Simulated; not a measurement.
# What a defect does to tunnelling through Ag/AlN/Ag, part 4 of 6

The clean Ag/AlN/Ag junction against two with a defect, one in every cell. Both electrodes are Ag fcc(001) sqrt2 x sqrt2; the barrier is AlN rock salt(001) sqrt2 x sqrt2 (non-polar). In the first transport cell, after relaxation, the nearest pair of electrode and barrier is Ag–N at 2.57 Å, along the normal, at the lower face and Ag–N at 2.57 Å, along the normal, at the upper one. The defect repeats every 4.2 Å in its plane, so the defects form a dense ordered sheet. All share a net of side 4.15 Å, which strains the lower electrode by +0.0 % and the barrier by +2.0 %, against typed lattice constants near PBE's. The first steps treat the bulk electrodes alone.

PBE DFT, plane waves, PAW files (the session's first sound run).

So far, transmission at the Fermi level (a spin, zone mean): step 4 (transmission over a wide range of energy, 48 atoms, inserted clean, spin none) 0.00377; step 5 (conductance on a fine mesh, 48 atoms, inserted clean, spin none) 0.00429.

### 6. Relaxation, 31 atoms, spin none, start network

This step: PBE DFT, plane waves, PAW files.

System of this step: Ag/AlN/Ag with N vacancy in the middle. The cell holds 31 atoms: 16 Ag, 7 N and 8 Al. Cell: a = 4.150 Å, b = 4.150 Å, c = 38.891 Å, α = 90.0°, β = 90.0°, γ = 90.0°. Vacuum lies along c.

The lattice around the defect needs a relaxation of its own. A short slab in vacuum serves: only the barrier and the layers next to it are taken over, and later cells can add or drop layers in the barrier's middle. The dipole correction removes the field that unlike faces would set up across the vacuum.

Contents of input.yaml:

```yaml
crystal:
  lattice:
    - [4.15, 0.0, 0.0]
    - [0.0, 4.15, 0.0]
    - [0.0, 0.0, 38.891]
  atoms:
    - { symbol: Ag, position: [0.5, 0.0, 0.205703119] }
    - { symbol: Ag, position: [0.0, 0.5, 0.205703119] }
    - { symbol: Ag, position: [0.0, 0.0, 0.2590573655] }
    - { symbol: Ag, position: [0.5, 0.5, 0.2590573655] }
    - { symbol: Ag, position: [0.5, 0.0, 0.3124116119] }
    - { symbol: Ag, position: [0.0, 0.5, 0.3124116119] }
    - { symbol: Ag, position: [0.0, 0.0, 0.3657658584] }
    - { symbol: Ag, position: [0.5, 0.5, 0.3657658584] }
    - { symbol: "N", position: [0.0, 0.0, 0.422591345] }
    - { symbol: "N", position: [0.5, 0.5, 0.422591345] }
    - { symbol: Al, position: [0.5, 0.0, 0.422591345] }
    - { symbol: Al, position: [0.0, 0.5, 0.422591345] }
    - { symbol: "N", position: [0.5, 0.0, 0.474197115] }
    - { symbol: "N", position: [0.0, 0.5, 0.474197115] }
    - { symbol: Al, position: [0.0, 0.0, 0.474197115] }
    - { symbol: Al, position: [0.5, 0.5, 0.474197115] }
    - { symbol: "N", position: [0.5, 0.5, 0.525802885] }
    - { symbol: Al, position: [0.5, 0.0, 0.525802885] }
    - { symbol: Al, position: [0.0, 0.5, 0.525802885] }
    - { symbol: "N", position: [0.5, 0.0, 0.577408655] }
    - { symbol: "N", position: [0.0, 0.5, 0.577408655] }
    - { symbol: Al, position: [0.0, 0.0, 0.577408655] }
    - { symbol: Al, position: [0.5, 0.5, 0.577408655] }
    - { symbol: Ag, position: [0.5, 0.0, 0.6342341416] }
    - { symbol: Ag, position: [0.0, 0.5, 0.6342341416] }
    - { symbol: Ag, position: [0.0, 0.0, 0.6875883881] }
    - { symbol: Ag, position: [0.5, 0.5, 0.6875883881] }
    - { symbol: Ag, position: [0.5, 0.0, 0.7409426345] }
    - { symbol: Ag, position: [0.0, 0.5, 0.7409426345] }
    - { symbol: Ag, position: [0.0, 0.0, 0.794296881] }
    - { symbol: Ag, position: [0.5, 0.5, 0.794296881] }
kpoints:
  mp_grid: { grid: [6, 6, 1] }
scf:
  occupations: { method: fermi_dirac, width: 0.1 }
  max_iter: 150
hamiltonian:
  xc: pbe
efield:
  axis: 3
  dipole_correction: true
relax:
  f_tol: 0.04
  max_steps: 60
output:
  forces: true
```

Launch:

```sh
$ dft run input.yaml --threads 8 --pin off --max-ram 40960MiB --backend cuda --events-out ev --progress --plain --runs-dir out
```

Numbers of over 12 decimals in the logs are rounded to 6 here.

The log of the run:

```text
[...]
Crystal: 31 atoms, lattice volume = 669.800 Å³
Basis set: ecut = 420 eV, 13025 PW (Γ), exchange–correlation on 60×60×540 points (8 copies of the dense FFT grid, shifted against one another)
Bands: 218, of which v1, the nominal top of the filled ones, is band 182 counted from 1 (181 counted from 0)
Symmetry: 8 space group operations
[...]
k-points: 10 of 36
[...]
SCF iter   1: F=—  HF=-128445.277382 eV  |F-HF|=—  |Δ(HF+E_count)|=         —  Δρ=5.69e-3  dr2=8.12e0  ethr=1.77e-3  p=0.002 e·Å  D=5.55e-4 V/Å  ΔV_dip=-0.02 eV  dr2_dipole=5.28e-2  V_vac-E_F(+/−)=3.98/4.00 eV  ⟨swp⟩=8.2  Hψ=9091  notcnv=0  defer=106
[...]
SCF iter   2: F=—  HF=-128445.266440 eV  |F-HF|=—  |Δ(HF+E_count)|=   1.09e-2  Δρ=7.61e-3  dr2=8.45e0  ethr=1.77e-3  p=0.006 e·Å  D=1.52e-3 V/Å  ΔV_dip=-0.06 eV  dr2_dipole=1.62e-1  V_vac-E_F(+/−)=4.28/4.34 eV  ⟨swp⟩=2.8  Hψ=3012  notcnv=0  defer=177
[...]
SCF iter   7: F=-128444.981799 eV  HF=-128444.981822 eV  |F-HF|=2.36e-5  |Δ(HF+E_count)|=   3.89e-6  Δρ=3.12e-5  dr2=2.78e-5  ethr=1.10e-8  p=0.001 e·Å  D=2.83e-4 V/Å  ΔV_dip=-0.01 eV  dr2_dipole=7.05e-8  V_vac-E_F(+/−)=4.19/4.20 eV  ⟨swp⟩=3.0  Hψ=8399  notcnv=0
SCF 1 converged in 7 iterations: F = -128444.981799 eV  dr2 = 2.78e-5
[...]
relax step   1: F+E_penalty+E_count = -128444.98179884 eV  Δ(F+E_penalty+E_count) = +0.000e0 eV  max|allowed force component| = 2.455e0 eV/Å  Δτ_max = 0.0000 Å  (7 SCF iters, dr2 threshold 4.00e-5 eV, accepted)
[...]
SCF 2 converged in 6 iterations: F = -128445.873692 eV  dr2 = 5.63e-5
relax step   2: F+E_penalty+E_count = -128445.87369241 eV  Δ(F+E_penalty+E_count) = -8.919e-1 eV  max|allowed force component| = 1.499e0 eV/Å  Δτ_max = 0.1489 Å  (6 SCF iters, dr2 threshold 1.00e-4 eV, accepted)
[...]
SCF 3 converged in 7 iterations: F = -128446.314772 eV  dr2 = 2.08e-5
[...]
relax step   3: F+E_penalty+E_count = -128446.31477212 eV  Δ(F+E_penalty+E_count) = -4.411e-1 eV  max|allowed force component| = 4.823e-1 eV/Å  Δτ_max = 0.1940 Å  (7 SCF iters, dr2 threshold 1.00e-4 eV, accepted)
[...]
relax step   4: F+E_penalty+E_count = -128446.40628620 eV  Δ(F+E_penalty+E_count) = -9.151e-2 eV  max|allowed force component| = 1.781e-1 eV/Å  Δτ_max = 0.1959 Å  (8 SCF iters, dr2 threshold 2.41e-5 eV, accepted)
[...]
relax step   5: F+E_penalty+E_count = -128446.41912429 eV  Δ(F+E_penalty+E_count) = -1.284e-2 eV  max|allowed force component| = 7.239e-2 eV/Å  Δτ_max = 0.0628 Å  (8 SCF iters, dr2 threshold 3.28e-6 eV, accepted)
[...]
SCF 6 converged in 7 iterations: F = -128446.420203 eV  dr2 = 4.64e-8
relax step   6: F+E_penalty+E_count = -128446.42020272 eV  Δ(F+E_penalty+E_count) = -1.078e-3 eV  max|allowed force component| = 2.189e-2 eV/Å  Δτ_max = 0.0155 Å  (7 SCF iters, accepted)
SCF converged after 7 iterations
[...]
Fermi energy:    8.076862 eV
Dipole field:    D = -0.002526 V/Å  (p = -0.009352 e·Å, saw-weighted, corrected)
Work function:   Φ+ = 4.1982 eV   Φ− = 4.1001 eV
Levels:          The Fermi level and band energies are counted from a zero that moves with the ramp; work functions are not
[...]
--- Forces (eV/Å), atoms counted from 1 ---
  atom   1  Ag     0.00000000     0.00000000    -0.00046844
  atom   2  Ag    -0.00000000     0.00000000    -0.00046844
  atom   3  Ag    -0.00000000     0.00000000     0.00265510
  atom   4  Ag     0.00000000     0.00000000     0.00262933
  atom   5  Ag    -0.00000000     0.00000000    -0.00358408
  atom   6  Ag     0.00000000     0.00000000    -0.00358408
  atom   7  Ag     0.00000000     0.00000000     0.01047075
  atom   8  Ag     0.00000000     0.00000000     0.01040241
  atom   9  N     -0.00000000     0.00000000    -0.01530357
  atom  10  N      0.00000000     0.00000000     0.00096907
  atom  11  Al     0.00000000     0.00000000     0.01285141
  atom  12  Al     0.00000000     0.00000000     0.01285141
  atom  13  N     -0.00000000     0.00000000    -0.02188310
  atom  14  N      0.00000000     0.00000000    -0.02188310
  atom  15  Al    -0.00000000     0.00000000     0.02059466
  atom  16  Al     0.00000000     0.00000000    -0.00287014
  atom  17  N      0.00000000     0.00000000     0.00957616
  atom  18  Al     0.00000000     0.00000000     0.00775271
  atom  19  Al     0.00000000     0.00000000     0.00775271
  atom  20  N      0.00000000     0.00000000    -0.00847151
  atom  21  N      0.00000000     0.00000000    -0.00847151
  atom  22  Al    -0.00000000     0.00000000     0.01718875
  atom  23  Al    -0.00000000     0.00000000    -0.02128644
  atom  24  Ag     0.00000000     0.00000000    -0.00437776
  atom  25  Ag     0.00000000     0.00000000    -0.00437776
  atom  26  Ag    -0.00000000     0.00000000     0.00027212
  atom  27  Ag    -0.00000000     0.00000000     0.00364718
  atom  28  Ag     0.00000000     0.00000000    -0.00107049
  atom  29  Ag     0.00000000     0.00000000    -0.00107049
  atom  30  Ag     0.00000000     0.00000000    -0.00048126
  atom  31  Ag     0.00000000     0.00000000     0.00015504
  max |Σ_I F_I| component: 1.17e-4 eV/Å
--- Relaxed structure (6 steps of the walk, 6 accepted, 0 SCFs on fresh bases) ---
  F+E_penalty+E_count = -128446.42020272 eV   max|allowed force component| = 2.189e-2 eV/Å
  atoms:
    - { symbol: Ag, position: [0.5, 0.0, 0.196976] }
    - { symbol: Ag, position: [0, 0.5, 0.196976] }
    - { symbol: Ag, position: [0, 0.0, 0.249012] }
    - { symbol: Ag, position: [0.5, 0.5, 0.249025] }
    - { symbol: Ag, position: [0.5, 0.0, 0.302505] }
    - { symbol: Ag, position: [0, 0.5, 0.302505] }
    - { symbol: Ag, position: [0, 0.0, 0.354675] }
    - { symbol: Ag, position: [0.5, 0.5, 0.354728] }
    - { symbol: N, position: [0, 0.0, 0.422394] }
    - { symbol: N, position: [0.5, 0.5, 0.422176] }
    - { symbol: Al, position: [0.5, 0.0, 0.420543] }
    - { symbol: Al, position: [0, 0.5, 0.420543] }
    - { symbol: N, position: [0.5, 0.0, 0.474283] }
    - { symbol: N, position: [0, 0.5, 0.474283] }
    - { symbol: Al, position: [0, 0.0, 0.473147] }
    - { symbol: Al, position: [0.5, 0.5, 0.473136] }
    - { symbol: N, position: [0.5, 0.5, 0.524779] }
    - { symbol: Al, position: [0.5, 0.0, 0.525352] }
    - { symbol: Al, position: [0, 0.5, 0.525352] }
    - { symbol: N, position: [0.5, 0.0, 0.575359] }
    - { symbol: N, position: [0, 0.5, 0.575359] }
    - { symbol: Al, position: [0, 0.0, 0.586993] }
    - { symbol: Al, position: [0.5, 0.5, 0.577075] }
    - { symbol: Ag, position: [0.5, 0.0, 0.645112] }
    - { symbol: Ag, position: [0, 0.5, 0.645112] }
    - { symbol: Ag, position: [0, 0.0, 0.697975] }
    - { symbol: Ag, position: [0.5, 0.5, 0.698111] }
    - { symbol: Ag, position: [0.5, 0.0, 0.751544] }
    - { symbol: Ag, position: [0, 0.5, 0.751544] }
    - { symbol: Ag, position: [0, 0.0, 0.803756] }
    - { symbol: Ag, position: [0.5, 0.5, 0.803867] }
```

Run time: 4.8 s. Hardware: 1 × NVIDIA GB200 with 8 threads of Arm Neoverse V2, shared host; peak memory 1.3 GiB.

This run has no spin polarisation although its electron count is odd.

Relaxation path:

| step | energy less that of the first step (eV) | largest force component (eV/Å) |
| --- | --- | --- |
| 1 | 0.0000 | 2.4549 |
| 2 | -0.8919 | 1.4987 |
| 3 | -1.3330 | 0.4823 |
| 4 | -1.4245 | 0.1781 |
| 5 | -1.4373 | 0.0724 |
| 6 | -1.4384 | 0.0219 |

Forces are held to the 8 operations that the run works with; a distortion that breaks them can't arise in this run.

The atoms that moved most (Å):

| atom | dx | dy | dz | length |
| --- | --- | --- | --- | --- |
| Ag7 | 0.000 | 0.000 | -0.431 | 0.431 |
| Ag8 | 0.000 | 0.000 | -0.429 | 0.429 |
| Ag25 | 0.000 | 0.000 | 0.423 | 0.423 |
| Ag24 | 0.000 | 0.000 | 0.423 | 0.423 |
| Ag29 | 0.000 | 0.000 | 0.412 | 0.412 |
| Ag28 | 0.000 | 0.000 | 0.412 | 0.412 |
| Ag27 | 0.000 | 0.000 | 0.409 | 0.409 |
| Ag26 | 0.000 | 0.000 | 0.404 | 0.404 |

Numbers from this step:

| Property | Result |
| --- | --- |
| free energy | -128446.4202 eV |
| Fermi energy | 8.077 eV |
| work function, upper face | 4.198 eV |
| work function, lower face | 4.100 eV |
| dipole moment | -0.009352 e·Å |
| dipole field | -0.002526 V/Å |

The largest force component on a free atom ends at 0.022 eV/Å. The work functions of the outer faces are 4.10 and 4.20 eV.

### 7. Transmission over a wide range of energy, inserted N vacancy in the middle, gap between the electrodes 11.29 Å

This step: PBE DFT, plane waves, PAW files; ballistic transmission by layer matching between semi-infinite leads.

System of this step: Ag/AlN/Ag with N vacancy in the middle. The cell holds 47 atoms: 32 Ag, 7 N and 8 Al. Cell: a = 4.150 Å, b = 4.150 Å, c = 54.255 Å, α = 90.0°, β = 90.0°, γ = 90.0°. Regions: left electrode, 16 atoms (16 Ag); barrier, 15 atoms (7 N and 8 Al); right electrode, 16 atoms (16 Ag). Vacuum lies along c.

A wide window again for the changed junction, to set beside the clean one.

Contents of input.yaml:

```yaml
crystal:
  lattice:
    - [4.15, 0.0, 0.0]
    - [0.0, 4.15, 0.0]
    - [0.0, 0.0, 54.2550855575]
  atoms:
    - { symbol: Ag, position: [0.5, 0.0, 0.1290201633] }
    - { symbol: Ag, position: [0.0, 0.5, 0.1290201633] }
    - { symbol: Ag, position: [0.0, 0.0, 0.1672227679] }
    - { symbol: Ag, position: [0.5, 0.5, 0.1672227679] }
    - { symbol: Ag, position: [0.5, 0.0, 0.2054253725] }
    - { symbol: Ag, position: [0.0, 0.5, 0.2054253725] }
    - { symbol: Ag, position: [0.0, 0.0, 0.243627977] }
    - { symbol: Ag, position: [0.5, 0.5, 0.243627977] }
    - { symbol: Ag, position: [0.5, 0.0, 0.2818305816] }
    - { symbol: Ag, position: [0.0, 0.5, 0.2818305816] }
    - { symbol: Ag, position: [0.0, 0.0, 0.3200331862] }
    - { symbol: Ag, position: [0.5, 0.5, 0.3200331862] }
    - { symbol: Ag, position: [0.5, 0.0, 0.3582357907] }
    - { symbol: Ag, position: [0.0, 0.5, 0.3582357907] }
    - { symbol: Ag, position: [0.0, 0.0, 0.3956324102] }
    - { symbol: Ag, position: [0.5, 0.5, 0.395669796] }
    - { symbol: "N", position: [0.0, 0.0, 0.4441746605] }
    - { symbol: "N", position: [0.5, 0.5, 0.4440177923] }
    - { symbol: Al, position: [0.5, 0.0, 0.4428473198] }
    - { symbol: Al, position: [0.0, 0.5, 0.4428473198] }
    - { symbol: "N", position: [0.5, 0.0, 0.4813694308] }
    - { symbol: "N", position: [0.0, 0.5, 0.4813694308] }
    - { symbol: Al, position: [0.0, 0.0, 0.4805550138] }
    - { symbol: Al, position: [0.5, 0.5, 0.4805467266] }
    - { symbol: "N", position: [0.5, 0.5, 0.517565333] }
    - { symbol: Al, position: [0.5, 0.0, 0.5179763006] }
    - { symbol: Al, position: [0.0, 0.5, 0.5179763006] }
    - { symbol: "N", position: [0.5, 0.0, 0.5538224012] }
    - { symbol: "N", position: [0.0, 0.5, 0.5538224012] }
    - { symbol: Al, position: [0.0, 0.0, 0.5621620542] }
    - { symbol: Al, position: [0.5, 0.5, 0.5550525544] }
    - { symbol: Ag, position: [0.5, 0.0, 0.6038228294] }
    - { symbol: Ag, position: [0.0, 0.5, 0.6038228294] }
    - { symbol: Ag, position: [0.0, 0.0, 0.6417642093] }
    - { symbol: Ag, position: [0.5, 0.5, 0.6417642093] }
    - { symbol: Ag, position: [0.5, 0.0, 0.6799668138] }
    - { symbol: Ag, position: [0.0, 0.5, 0.6799668138] }
    - { symbol: Ag, position: [0.0, 0.0, 0.7181694184] }
    - { symbol: Ag, position: [0.5, 0.5, 0.7181694184] }
    - { symbol: Ag, position: [0.5, 0.0, 0.756372023] }
    - { symbol: Ag, position: [0.0, 0.5, 0.756372023] }
    - { symbol: Ag, position: [0.0, 0.0, 0.7945746275] }
    - { symbol: Ag, position: [0.5, 0.5, 0.7945746275] }
    - { symbol: Ag, position: [0.5, 0.0, 0.8327772321] }
    - { symbol: Ag, position: [0.0, 0.5, 0.8327772321] }
    - { symbol: Ag, position: [0.0, 0.0, 0.8709798367] }
    - { symbol: Ag, position: [0.5, 0.5, 0.8709798367] }
kpoints:
  mp_grid: { grid: [8, 8, 1] }
scf:
  occupations: { method: fermi_dirac, width: 0.1 }
  max_iter: 150
hamiltonian:
  xc: pbe
output:
  transmission:
    kmesh: [8, 8]
    e_range: [-2.1, 2.1]
    de: 0.07
    leads: [[6, 8], [39, 41]]
  dos: { projected: true, e_range: [-6, 5], de: 0.05 }
  write_potential: true
  write_density: true
  volumetric_format: npy
  elf: true
```

The log of the run:

```text
[...]
Crystal: 47 atoms, lattice volume = 934.408 Å³
Basis set: ecut = 420 eV, 18133 PW (Γ)
Bands: 401, of which v1, the nominal top of the filled ones, is band 334 counted from 1 (333 counted from 0)
Symmetry: 8 space group operations
[...]
k-points: 15 of 64
[...]
SCF iter   1: F=—  HF=-249895.415625 eV  |F-HF|=—  |Δ(HF+E_count)|=         —  Δρ=2.48e-3  dr2=1.45e0  ethr=1.77e-3  ⟨swp⟩=6.4  Hψ=23549  notcnv=0  defer=245
[...]
SCF iter   9: F=-249895.401342 eV  HF=-249895.401342 eV  |F-HF|=1.24e-8  |Δ(HF+E_count)|=   1.51e-9  Δρ=8.25e-7  dr2=1.98e-8  ethr=1.50e-11  ⟨swp⟩=13.5  Hψ=26628  notcnv=0
SCF 1 converged in 9 iterations: F = -249895.401342 eV  dr2 = 1.98e-8
[...]
transmission: 265 of 585 steps passed
transmission: 315 of 585 steps passed
transmission: 453 of 585 steps passed
transmission: 585 of 585 steps passed
[...]
SCF converged after 9 iterations
[...]
--- Transmission ---
  basis      : 145 plane waves across, 39 finite elements along
  points     : 15, standing for a mesh of 8 x 8
  on the GPU : 15 of these points
[...]
channels       : 1.828125e0 a spin
[...]
slowest decay  : 0.2680 /Å at (0.5000, 0.5000)
[...]
channels       : 1.828125e0 a spin
[...]
slowest decay  : 0.2629 /Å at (0.5000, 0.5000)
  junction   : crystal 0 to crystal 1, 13.56 to 39.30 Å
    transmission   : 4.252889e-2 a spin
[...]
```

It took 23 s on 1 × NVIDIA GB200 with 8 threads; peak memory 4.6 GiB; 2.4 min of CPU time.

This step gave:

| Item | Value |
| --- | --- |
| free energy | -249895.4013 eV |
| Fermi energy | 10.82 eV |
| transmission at the Fermi level (a spin, zone mean) | 0.04253 |
| channels of the lower lead | 1.828 |
| channels of the upper lead | 1.828 |
| potential step in the lower lead | 19.3 meV |
| potential step in the upper lead | 20 meV |

One spin. Table of transmission, zone mean by energy, zero at the Fermi level:

| energy (eV) | transmission, zone mean |
| --- | --- |
| -2.10 | 0.107 |
| -1.96 | 0.118 |
| -1.89 | 0.125 |
| -1.75 | 0.0767 |
| -1.68 | 0.0833 |
| -1.54 | 0.0699 |
| -1.40 | 0.0795 |
| -1.33 | 0.0911 |
| -1.19 | 0.0333 |
| -1.05 | 0.0247 |
| -0.98 | 0.0433 |
| -0.84 | 0.0211 |
| -0.77 | 0.0212 |
| -0.63 | 0.0284 |
| -0.56 | 0.0513 |
| -0.49 | 0.0274 |
| -0.42 | 0.0235 |
| -0.28 | 0.0283 |
| -0.14 | 0.0343 |
| -0.07 | 0.0382 |
| 0.00 | 0.0425 |
| 0.07 | 0.0474 |
| 0.14 | 0.0473 |
| 0.28 | 0.0541 |
| 0.42 | 0.0624 |
| 0.49 | 0.0668 |
| 0.63 | 0.0748 |
| 0.77 | 0.0857 |
| 0.84 | 0.0956 |
| 0.98 | 0.113 |
| 1.05 | 0.121 |
| 1.19 | 0.119 |
| 1.33 | 0.142 |
| 1.40 | 0.161 |
| 1.54 | 0.204 |
| 1.68 | 0.232 |
| 1.75 | 0.243 |
| 1.89 | 0.266 |
| 1.96 | 0.295 |
| 2.10 | 0.202 |

One spin. Table of open channels, zone mean by energy, zero at the Fermi level:

| energy (eV) | lower lead | upper lead |
| --- | --- | --- |
| -2.10 | 1.27 | 1.27 |
| -1.96 | 1.27 | 1.27 |
| -1.82 | 1.27 | 1.27 |
| -1.68 | 1.27 | 1.27 |
| -1.54 | 1.39 | 1.39 |
| -1.40 | 1.39 | 1.39 |
| -1.26 | 1.52 | 1.52 |
| -1.12 | 1.52 | 1.52 |
| -0.91 | 1.58 | 1.58 |
| -0.77 | 1.58 | 1.58 |
| -0.63 | 1.70 | 1.70 |
| -0.49 | 1.77 | 1.77 |
| -0.35 | 1.89 | 1.89 |
| -0.21 | 1.83 | 1.83 |
| -0.07 | 1.83 | 1.83 |
| 0.00 | 1.83 | 1.83 |
| 0.07 | 1.83 | 1.83 |
| 0.21 | 1.95 | 1.95 |
| 0.35 | 1.95 | 1.95 |
| 0.49 | 1.95 | 1.95 |
| 0.63 | 1.83 | 1.83 |
| 0.77 | 2.02 | 2.02 |
| 0.91 | 1.77 | 1.77 |
| 1.12 | 1.89 | 1.89 |
| 1.26 | 2.02 | 2.02 |
| 1.40 | 2.02 | 2.02 |
| 1.54 | 2.02 | 2.02 |
| 1.68 | 2.03 | 2.03 |
| 1.82 | 1.78 | 2.03 |
| 1.96 | 1.91 | 1.91 |
| 2.10 | 1.84 | 1.84 |

Transmission over k1 and k2. At 0.0000 eV from the Fermi level.

Values, 8 rows by 8 columns:
```
0.029 0.019 0.011 0.010 0.005 0.010 0.011 0.019
0.006 0.011 0.048 0.019 0.037 0.019 0.048 0.011
0.001 0.010 0.019 0.048 0.206 0.048 0.019 0.010
0.001 0.005 0.037 0.206 0.799 0.206 0.037 0.005
0.001 0.010 0.019 0.048 0.206 0.048 0.019 0.010
0.006 0.011 0.048 0.019 0.037 0.019 0.048 0.011
0.029 0.019 0.011 0.010 0.005 0.010 0.011 0.019
0.000 0.029 0.006 0.001 0.001 0.001 0.006 0.029
```
Columns: k1 (b1) from -0.5 to 0.375; rows upwards: k2 (b2) from -0.5 to 0.375.

Projected DOS an atom over height of the atomic layer and energy from the Fermi level. Layers: Ag2 Ag2 Ag2 Ag2 Ag2 Ag2 Ag2 Ag2 Al2N2 Al2N2 Al2N AlN2 Al Ag2 Ag2 Ag2 Ag2 Ag2 Ag2 Ag2 Ag2; projections on atoms miss part of the total, and the computed bands can run out at the top of the range; a column is the mean of 2 neighbouring layers, the last of those left over.

Ten even steps from '0' (0.06 states/eV) to '9' (4.80 states/eV), each cell a mean:
```
00000000000
00000000000
00000000000
00000000000
00000000000
00000000000
00000000000
00000000000
00000000000
00000000000
00000000000
00000000000
00000000000
00000000000
00000000000
33321113443
86660127669
76660036669
77770047777
66660035555
55560035564
26550025550
```
Columns: height of the atomic layer (Å) from 8.04 to 47.3 (not evenly spaced); rows upwards: energy from the Fermi level (eV) from -6 to 5.

At the Fermi level the transmission is 0.043, as a zone mean for one spin on this coarse mesh. At the Fermi level the layers of this cell's barrier hold from 0.041 to 0.36 states an eV and atom. In the worse lead the potential repeats within 20 meV, which the program lets pass.

(Continued in part 5 of 6.)

[Logs are printed without paths, hosts, clocks, repeated set-up lines and the standing remarks that a program may print on its own settings, such as how far it seeks lower states.]

[Hosts, paths, dates, database ids (printed as entryN), source tags and the programs' standing remarks are cut or masked in the printed files.]
